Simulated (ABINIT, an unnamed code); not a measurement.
```xyz
3
Lattice="3.719 0.000 0.000 -1.860 3.221 0.000 0.000 0.000 16.300" Properties=species:S:1:pos:R:3 subject="SiTe2 (P-3m1): from the cell to the phonon bands" method="DFT LDA, scalar-relativistic, plane waves, HGH norm-conserving pseudopotentials" program="ABINIT 10.8.3" settings_of_one_run="cutoff 20 Ha, 9×9×1 k-mesh, nonlocal form spherical harmonics, Gaussian occupations, smearing width 0.01 Ha, tolvrs 1.00e-10, 3×3×1 q-mesh" notes="The program’s warnings: Pseudopotential file pspxc: 1, not equal TO input ixc: 7 
 and ASR/=0 not allowed with q/=0 => ASR reset to 0 locally 
. The imaginary part of the path lies between the solved wavevectors, so it may come from the interpolation. These are harmonic frequencies at zero temperature: anharmonic shifts and linewidths and thermal expansion are left out. Spin-orbit coupling is left out, which can matter for the heavy elements here. The sheet is repeated along c with vacuum between and no cut of the Coulomb interaction; dielectric tensors refer to the cell with its vacuum, no LO-TO term enters the bands, and the bending branch near Γ is rough. In a metal the frequencies hang on the k mesh and the smearing, most of all near Kohn anomalies. A run in a second program is left out, since it treats the direction across the vacuum otherwise." space_group_after_relaxation="P-3m1" area_per_atom="3.99 Å²" highest_optical_zone_centre_mode_no_lo_to_term="314.5 cm⁻¹" lowest_optical_zone_centre_mode="84.2 cm⁻¹" q_mesh="3×3×1" lowest_mode_on_the_q_mesh_acoustic_ones_at_the_zone_centre_apart="45.4 cm⁻¹" imaginary_modes_on_the_q_mesh="none"
Si    0.000    0.000    8.150
Te    0.000    2.147    9.758
Te    1.860    1.074    6.542
```

Wall times in the study that this comes from, which may hold more runs than are used here (LDA, SiTe2, 3 atoms), on shared hosts:

| program | run | k-mesh | cutoff | q-mesh | hardware | runs | wall time |
| --- | --- | --- | --- | --- | --- | --- | --- |
| unnamed code | SCF | 6×6×1 | 1120 eV | – | 4 threads of Arm Neoverse V2 | 1 | 4.2 s |
| unnamed code | cell relaxation | 12×12×1 | 1120 eV | – | 4 threads of Arm Neoverse V2 | 1 | 70 s |

Each time is that of one step. Some steps read the files of earlier runs, which need not all be listed here.

[Host names and launcher messages were left out of these logs when they were recorded.]

[Logs are printed without paths, hosts, clocks, repeated set-up lines and the standing remarks that a program may print on its own settings, such as how far it seeks lower states.]

[Hosts, paths, dates, database ids (printed as entryN), source tags and the programs' standing remarks are cut or masked in the printed files.]
